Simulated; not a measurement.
## SnS (rocksalt (001) film, 3 layers): converging the G0W0 gap

How do accuracy and time trade against each other in G0W0 on SnS (rocksalt (001) film, 3 layers)?

Main program and level: unnamed code; G0W0 on PBEsol, plane waves, PAW; PAW set soft_1.

## (1) Starting point

The cell holds 6 atoms: 3 Sn and 3 S. Its edges and angles: a = 4.101 Å, b = 4.101 Å, c = 34.200 Å, α = 90.0°, β = 90.0°, γ = 90.0°. It derives from SnS. Vacuum lies along c.

Coordinates:

```cif
data_structure
_symmetry_space_group_name_H-M 'P 1'
_symmetry_Int_Tables_number 1
_cell_length_a 4.1012
_cell_length_b 4.1012
_cell_length_c 34.2000
_cell_angle_alpha 90.000
_cell_angle_beta 90.000
_cell_angle_gamma 90.000
_cell_volume 575.24
loop_
_atom_site_label
_atom_site_type_symbol
_atom_site_fract_x
_atom_site_fract_y
_atom_site_fract_z
_atom_site_occupancy
Sn1 Sn 0.00000 0.00000 0.41929 1
S2 S 0.50000 0.50000 0.41934 1
Sn3 Sn 0.50000 0.50000 0.50000 1
S4 S 0.00000 0.00000 0.50000 1
Sn5 Sn 0.00000 0.00000 0.58071 1
S6 S 0.50000 0.50000 0.58066 1
```

The structure was relaxed with PBEsol (ions only). The runs that relaxed it are not among those shown. The Coulomb interaction is cut off across the vacuum.

## (2) 193 empty bands, screening to 28 eV

G0W0 replaces the xc potential by the self-energy, built once from these orbitals. Only a window of levels is corrected, while the sums run over the empty bands that the input names. This step takes PAW set soft_1 files.

input.yaml reads:

```yaml
crystal:
  lattice:
    - [4.1012193309, 0.0, 0.0]
    - [0.0, 4.1012193309, 0.0]
    - [0.0, 0.0, 34.2]
  atoms:
    - { symbol: Sn, position: [0.0, 0.0, 0.4192898877] }
    - { symbol: S, position: [0.5, 0.5, 0.4193366092] }
    - { symbol: Sn, position: [0.5, 0.5, 0.5] }
    - { symbol: S, position: [0.0, 0.0, 0.5] }
    - { symbol: Sn, position: [0.0, 0.0, 0.5807101123] }
    - { symbol: S, position: [0.5, 0.5, 0.5806633908] }
  periodic: [true, true, false]
kpoints:
  mp_grid: { grid: [4, 4, 1] }
hamiltonian:
  xc: pbesol
  pseudopotentials: { kind: paw, paw: { folder: soft_1 }, xc_functional: pbe }
scf:
  occupations: { method: fixed }
gw:
  n_empty_bands: 193
  ecut_chi: 28
  qp_bands: [v2, c2]
  qp_kpoints: band_edges
  screening: { model: contour_deformation }
```

Launch:

```bash
> dft run input.yaml --threads 8 --pin off --max-ram 17510MiB --backend cpu --events-out ev --progress --plain --runs-dir out
```

Numbers of over 12 decimals in the logs are rounded to 6 here.

Output:

```text
Engine: dft, aarch64-unknown-linux-gnu
Pseudopotentials: kind: paw
Pseudopotential: Sn, paw, valence charge 14, recommended cutoff 420 eV (normal), soft_1/Sn.paw
Pseudopotential: S, paw, valence charge 6, recommended cutoff 420 eV (normal), soft_1/S.paw
Functional definition: PBEsol
  exchange = pbesol_x
  correlation = pbesol_c
Crystal: 6 atoms, lattice volume = 575.244 Å³
Basis set: ecut = 420 eV, 11283 PW (Γ)
Bands: 36, of which v1, the nominal top of the filled ones, is band 30 counted from 1 (29 counted from 0)
Symmetry: 16 space group operations
Space group: P4/mmm (ITA 123), of the structure as read, at distance tolerance 8.3e-5 Å
k-points: 6 of 16
Non-local potential: Sn, projectors of the file, l = 0: 2, l = 1: 2, l = 2: 2, l = 3: 1
Non-local potential: S, projectors of the file, l = 0: 2, l = 1: 2, l = 2: 1
PAW form: soft (Blöchl's): semilocal exchange-correlation on the pseudo side does not see the compensation charge
PAW frozen core: Sn, regenerated for the run's functional, and the local potential with it (the file was generated under x = pbe(κ = 0.804, μ = 0.219515), c = pbe(β = 0.066725))
PAW frozen core: S, regenerated for the run's functional, and the local potential with it (the file was generated under x = pbe(κ = 0.804, μ = 0.219515), c = pbe(β = 0.066725))
PAW one-centre angular grid: Sn, 590 points (default); XC on 64 Gauss nodes
PAW one-centre angular grid: S, 110 points (default); XC on 64 Gauss nodes
Initial density: superposition of atomic densities (neutral atoms: chi_scale 0, normalization atom)
Initial wavefunctions: pseudopotential atomic-orbital guess
Functional: x = pbesol(κ = 0.804, μ = 0.123457), c = pbesol(β = 0.046)
SCF iter   1: F=—  HF=-20507.341994 eV  |F-HF|=—  |Δ(HF+E_count)|=         —  Δρ=1.64e-2  dr2=3.82e0  ethr=3.10e-3  ⟨swp⟩=7.8  Hψ=1047  notcnv=0  defer=19
preconditioner: auto → Resta (q_TF=auto, 1.872 Å⁻¹)  ε∞=1.6  [insulator: Δε(μ)=0.523 eV  Ē_g=15.908 eV  n_scr=64 (ndim 8)  ℏωp=12.0 eV  f_vac=0.703  ε∞_Penn≈1.6  vacuum switching on, ρ_ref=1.8e-2 e/Å³]
SCF iter   2: F=—  HF=-20506.291159 eV  |F-HF|=—  |Δ(HF+E_count)|=    1.05e0  Δρ=7.05e-3  dr2=2.73e-1  ethr=3.10e-3  ⟨swp⟩=4.3  Hψ=461  notcnv=0  defer=21
SCF iter   3: F=—  HF=-20506.242776 eV  |F-HF|=—  |Δ(HF+E_count)|=   4.84e-2  Δρ=2.95e-3  dr2=5.02e-2  ethr=4.55e-4  ⟨swp⟩=2.8  Hψ=373  notcnv=0  defer=24
SCF iter   4: F=—  HF=-20506.247799 eV  |F-HF|=—  |Δ(HF+E_count)|=   5.02e-3  Δρ=1.08e-3  dr2=5.56e-2  ethr=8.37e-5  ⟨swp⟩=4.7  Hψ=451  notcnv=0  defer=24
SCF iter   5: F=—  HF=-20506.239662 eV  |F-HF|=—  |Δ(HF+E_count)|=   8.14e-3  Δρ=3.51e-4  dr2=1.01e-3  ethr=8.37e-5  ⟨swp⟩=4.7  Hψ=334  notcnv=0  defer=24
SCF iter   6: F=—  HF=-20506.239849 eV  |F-HF|=—  |Δ(HF+E_count)|=   1.86e-4  Δρ=2.48e-4  dr2=2.60e-4  ethr=1.68e-6  ⟨swp⟩=3.2  Hψ=518  notcnv=0  defer=24
SCF iter   7: F=—  HF=-20506.239855 eV  |F-HF|=—  |Δ(HF+E_count)|=   6.16e-6  Δρ=1.02e-4  dr2=9.40e-5  ethr=4.33e-7  ⟨swp⟩=3.0  Hψ=458  notcnv=0  defer=24
SCF iter   8: F=—  HF=-20506.239831 eV  |F-HF|=—  |Δ(HF+E_count)|=   2.36e-5  Δρ=3.07e-5  dr2=9.32e-6  ethr=1.57e-7  ⟨swp⟩=2.5  Hψ=405  notcnv=0  defer=23
SCF iter   9: F=—  HF=-20506.239830 eV  |F-HF|=—  |Δ(HF+E_count)|=   1.19e-6  Δρ=5.91e-6  dr2=1.93e-7  ethr=1.55e-8  ⟨swp⟩=3.0  Hψ=438  notcnv=0  defer=23
SCF iter  10: F=-20506.239830 eV  HF=-20506.239830 eV  |F-HF|=2.83e-9  |Δ(HF+E_count)|=   2.67e-9  Δρ=1.29e-6  dr2=1.13e-8  ethr=1.67e-10  ⟨swp⟩=34.8  Hψ=1586  notcnv=0
SCF 1 converged in 10 iterations: F = -20506.239830 eV  dr2 = 1.13e-8
  greatest PAW one-centre occupation: 0.993 electrons in one spin orbital (limit 2), on the Sn atom at site 2 (counted from 0), in its partial waves of l = 2
NSCF: frozen V_eff on 6 k-points
G₀W₀ screening: q 1/6
[... further progress lines ...]
SCF converged after 10 iterations
Free energy (F): -20506.239830 eV
Harris-Foulkes:  -20506.239830 eV  (|F-HF|=2.83e-9)
Internal energy: -20506.239830 eV  (E = F + TS)
E sigma→0 (E₀):  -20506.239830 eV
Fermi energy:    -4.095672 eV
--- Per-component energies (eV) ---
  E_band       = -1070.111623
  E_kinetic    = 811.018551
  E_local      = -117850.626700  (includes V_loc(G=0)·N_el)
  E_nonlocal   = 545.616857
  E_hartree    = 58450.342816
  E_xc         = -636.233496
  E_vxc        = -485.724021  (∫ρ·V_xc dr)
  E_paw        = -14659.096529  (= ΣΔE_a)
  E_vpaw       = -991.085619  (= ΣTr[D̂ρ^β])
  E_aug_tail   = 0.000866  (compensation charges beyond the density's cutoff)
  E_ewald      = 52831.697438
  E_core_change = 1.040367  (= ΣΔE_core)
  E_smearing   = -0.000000  (= −TS)
  E_closure    = 0.000000  (closes the sum)
  Σ components = -20506.239830   (vs F -20506.239830, Δ=0.00e0)
--- Band table (eV; the first three rows and the last of 6) ---
  k-point 0: bands = [... 26 lower, -6.8326, -6.8326, -6.2053, -5.9475, -2.2087, -2.0904, -1.1825 (-1.1825°), -0.2001 (-0.2227°), ... 2 higher]
  k-point 1: bands = [... 26 lower, -6.5450, -5.9165, -5.6821, -5.1843, -2.9958, -1.8878, -1.7531, -1.6969, ... 2 higher]
  k-point 2: bands = [... 26 lower, -6.2996, -4.8367, -4.2992, -4.0957, -3.8133, -3.6694, -3.0826, -2.9885, ... 2 higher]
  k-point 5: bands = [... 26 lower, -8.3177, -7.3418, -7.1394, -5.1854, -2.6587, -0.6471, -0.6471, -0.4475, ... 2 higher]
  ° read free of the cell's end (the report's vacuum.weakly_bound_levels)
--- G₀W₀: contour deformation, 7 samples at zero and on the imaginary axis and 1 off it, 16 q-points, 193 empty bands' worth ---
  eigenvalues of the whole cell's RPA ε∞ on this k-mesh (on a slab, of 1 + 4πα/V) = 1.2341, 29.2004, 29.2004; static W/v taken at q = 0 is 0.193403
  gw.qp_kpoints: band_edges: 3 of 6 stored k-points solved, in 1 pass; an edge of the gap read off the rows below is read off those points alone
    valence top: of the k-points left out ik 4 came nearest to being solved in a further pass, in band 30 (counted from 1, as in the quasiparticle table): it holds the edge there only if its correction is more favourable than any solved in that band by at least 1.027 eV; those differ by 0.210 eV
    conduction bottom: of the k-points left out ik 4 came nearest to being solved in a further pass, in band 31 (counted from 1, as in the quasiparticle table): it holds the edge there only if its correction is more favourable than any solved in that band by at least 0.580 eV; those differ by 0.062 eV
    ik  band        ε_KS         Σx   Σc(E_QP)       V_xc       Z   E_QP_lin       E_QP  E_QP is
     0    29     -6.2053   -14.8894     2.2312   -12.8990  0.6259    -5.9700    -5.9644  root
     0    30     -5.9475   -17.2643     2.4258   -15.1812  0.6346    -5.6175    -5.6047  root
     0    31     -2.2087    -8.9050    -3.2913   -12.6135  0.6276    -1.7462    -1.7915  root
     0    32     -2.0904    -5.5092    -3.1858    -8.9166  0.6636    -1.8600    -1.8688  root
     2    29     -4.2992   -15.4684     1.1528   -14.8001  0.6486    -3.8364    -3.8147  root
     2    30     -4.0957   -14.8052     0.7787   -14.5792  0.6585    -3.5660    -3.5429  root
     2    31     -3.8133    -8.0869    -3.1575   -11.6161  0.6635    -3.4117    -3.4416  root
     2    32     -3.6694    -9.1037    -3.0161   -12.5592  0.6621    -3.1816    -3.2301  root
     3    29     -5.2114   -15.8609     1.6663   -14.5953  0.6326    -4.8299    -4.8106  root
     3    30     -4.8827   -15.8597     1.5042   -14.8139  0.6501    -4.4443    -4.4242  root
     3    31     -2.9927    -8.7892    -3.2272   -12.4500  0.6524    -2.5106    -2.5591  root
     3    32     -2.8009    -8.5183    -3.3112   -12.2897  0.6501    -2.2903    -2.3407  root
```

Elapsed: 25 s, on 8 threads of Arm Neoverse V1, shared host; peak memory 2.4 GiB.

In the SCF lines HF is the Harris–Foulkes energy and dr2 the Hartree energy of the density residual, in eV; the loop may stop once dr2 is under the threshold and the program's other checks hold. Hψ counts applications of the Hamiltonian.

Numbers from this step:

```yaml
bands_summed: 223
plane_waves_in_the_screening_matrix: 197
q_points_in_the_mesh: 16
g0w0_gap_on_the_mesh: 0.1013 eV
k_of_the_valence_top: 0, -0.5, 0
k_of_the_conduction_bottom: 0, -0.5, 0
starting_gap_on_the_mesh: 0.2824 eV
z_at_the_valence_top: 0.6585
z_at_the_conduction_bottom: 0.6635
least_direct_g0w0_gap_on_the_computed_points: 0.1013 eV
```

The gap on the mesh goes from 0.28 eV to 0.10 eV, a correction of −0.18 eV. Between the two edge states, bare exchange in place of the xc potential would open the gap by 3.76 eV, and correlation takes back 3.94 eV.

## (3) 461 empty bands, screening to 50 eV

Another rung: the empty bands reach about as high as the screening cutoff, so the two stay in balance.

Edit input.yaml of step 2 so:

```diff
@@ -20,5 +20,6 @@
   occupations: { method: fixed }
+  convergence: { dr2_threshold: 1.0e-10 }
 gw:
-  n_empty_bands: 193
-  ecut_chi: 28
+  n_empty_bands: 461
+  ecut_chi: 50.0
   qp_bands: [v2, c2]
```

Output:

```text
[...]
Crystal: 6 atoms, lattice volume = 575.244 Å³
Basis set: ecut = 420 eV, 11283 PW (Γ)
Bands: 36, of which v1, the nominal top of the filled ones, is band 30 counted from 1 (29 counted from 0)
[... 1 set-up line as in the run before ...]
[...]
k-points: 6 of 16
[...]
SCF iter   1: F=—  HF=-20507.341994 eV  |F-HF|=—  |Δ(HF+E_count)|=         —  Δρ=1.64e-2  dr2=3.82e0  ethr=3.10e-3  ⟨swp⟩=7.8  Hψ=1047  notcnv=0  defer=19
[...]
SCF iter  12: F=-20506.239830 eV  HF=-20506.239830 eV  |F-HF|=3.64e-12  |Δ(HF+E_count)|=  3.27e-11  Δρ=7.17e-8  dr2=3.84e-11  ethr=1.00e-12  ⟨swp⟩=39.7  Hψ=1684  notcnv=0
SCF 1 converged in 12 iterations: F = -20506.239830 eV  dr2 = 3.84e-11
[...]
NSCF: frozen V_eff on 6 k-points
G₀W₀ screening: q 1/6
[... further progress lines ...]
SCF converged after 12 iterations
Free energy (F): -20506.239830 eV
[...]
Internal energy: -20506.239830 eV  (E = F + TS)
E sigma→0 (E₀):  -20506.239830 eV
Fermi energy:    -4.095605 eV
[...]
--- Band table (eV; the first three rows and the last of 6) ---
  k-point 0: bands = [... 26 lower, -6.8326, -6.8326, -6.2052, -5.9474, -2.2086, -2.0903, -1.1825 (-1.1824°), -0.2001 (-0.2227°), ... 2 higher]
  k-point 1: bands = [... 26 lower, -6.5449, -5.9165, -5.6820, -5.1842, -2.9958, -1.8877, -1.7531, -1.6968, ... 2 higher]
  k-point 2: bands = [... 26 lower, -6.2995, -4.8367, -4.2992, -4.0956, -3.8132, -3.6694, -3.0826, -2.9884, ... 2 higher]
  k-point 5: bands = [... 26 lower, -8.3176, -7.3418, -7.1393, -5.1853, -2.6586, -0.6470, -0.6470, -0.4474, ... 2 higher]
  ° read free of the cell's end (the report's vacuum.weakly_bound_levels)
[...]
0    29     -6.2052   -14.8893     2.0266   -12.8990  0.6288    -6.1699    -6.1690  root
     0    30     -5.9474   -17.2643     2.1839   -15.1812  0.6275    -5.8475    -5.8465  root
     0    31     -2.2086    -8.9050    -3.4680   -12.6135  0.6206    -1.9560    -1.9682  root
     0    32     -2.0903    -5.5092    -3.3382    -8.9165  0.6602    -2.0207    -2.0212  root
     2    29     -4.2992   -15.4684     0.8630   -14.8001  0.6437    -4.1089    -4.1045  root
     2    30     -4.0956   -14.8051     0.4778   -14.5792  0.6534    -3.8503    -3.8437  root
     2    31     -3.8132    -8.0870    -3.3028   -11.6161  0.6599    -3.5778    -3.5869  root
     2    32     -3.6694    -9.1036    -3.1883   -12.5591  0.6579    -3.3880    -3.4022  root
     3    29     -5.2113   -15.8608     1.3920   -14.5953  0.6282    -5.0870    -5.0849  root
     3    30     -4.8826   -15.8597     1.2204   -14.8139  0.6446    -4.7116    -4.7079  root
     3    31     -2.9927    -8.7892    -3.4006   -12.4500  0.6478    -2.7185    -2.7325  root
     3    32     -2.8008    -8.5184    -3.4845   -12.2897  0.6459    -2.5007    -2.5141  root
```

The job ended after 79 s (8 threads; peak memory 5.9 GiB).

This step gave:

| Item | Value |
| --- | --- |
| bands summed | 491 |
| plane waves in the screening matrix | 491 |
| q-points in the mesh | 16 |
| G0W0 gap on the mesh | 0.2567 eV |
| k of the valence top | 0, -0.5, 0 |
| k of the conduction bottom | 0, -0.5, 0 |
| starting gap on the mesh | 0.2824 eV |
| Z at the valence top | 0.6534 |
| Z at the conduction bottom | 0.6599 |
| least direct G0W0 gap on the computed points | 0.2567 eV |

Against the run with 4×4×1 mesh, 193 empty bands, screening to 28 eV, PAW set soft_1 files, the gap moves by +0.16 eV.

## (4) Convergence and cost

Times are wall times on 8 threads of Arm Neoverse V1, shared host, good to a factor of about two.

| mesh | files | frequency | bands summed | cutoff (eV) | start (eV) | G0W0 (eV) | time | host memory (GiB) |
| --- | --- | --- | --- | --- | --- | --- | --- | --- |
| 4×4×1 | PAW set soft_1 | contour deformation | 223 | 28 | 0.282 | 0.101 | 25 s | 2.4 |
| 4×4×1 | PAW set soft_1 | contour deformation | 491 | 50 | 0.282 | 0.257 | 79 s | 5.9 |

The parts of the quasiparticle energy at the two band edges (eV; QP = start + Σx + Σc − Vxc):

| run | edge | start | Σx | Σc | Vxc | Z | QP |
| --- | --- | --- | --- | --- | --- | --- | --- |
| 223 bands | valence top | -4.10 | -14.81 | 0.78 | -14.58 | 0.66 | -3.54 |
| 223 bands | conduction bottom | -3.81 | -8.09 | -3.16 | -11.62 | 0.66 | -3.44 |
| 491 bands | valence top | -4.10 | -14.81 | 0.48 | -14.58 | 0.65 | -3.84 |
| 491 bands | conduction bottom | -3.81 | -8.09 | -3.30 | -11.62 | 0.66 | -3.59 |

## (5) Results

| Item | Value |
| --- | --- |
| 223 bands, 28 eV | 0.101 eV |
| 491 bands, 50 eV | 0.257 eV |
| estimated limit in bands and cutoff | 0.39 eV |
| mesh and start | 4×4×1, PBEsol |

A line in one over the bands through the two rungs gives 0.39 eV, +0.13 eV from the top rung; with two points alone it is an unchecked estimate. The rungs stand 0.28 eV (223 bands) and 0.13 eV (491 bands) from it. From 223 to 491 bands the gap moves by +0.16 eV while the time grows 3.1-fold. Σc changes by −0.30 eV at the valence top and −0.15 eV at the conduction bottom, so the valence edge carries most of the change. In a film the band edges may be surface states, so its gap need not approach the bulk's. At these cutoffs the gaps of films stand short of the band limit, often by tenths of an eV, while the trend with thickness is less touched. The mesh in the plane is coarse for a sheet; gap and any exciton binding can still move on denser ones. The many-body steps are scalar-relativistic: spin-orbit coupling is not in them.

[Paths, hosts, dates, memory and timing lines, banners, echoed tables and standing remarks are left out of the program output.]

[Logs are printed without paths, hosts, clocks, repeated set-up lines and the standing remarks that a program may print on its own settings, such as how far it seeks lower states.]

[Runs of the session that timed out or met a known fault of the program may be left out.]

[Cells called generated may have been cut or substituted from an entry of the Crystallography Open Database or the Materials Project.]

[Hosts, paths, dates, database ids (printed as entryN), source tags and the programs' standing remarks are cut or masked in the printed files.]
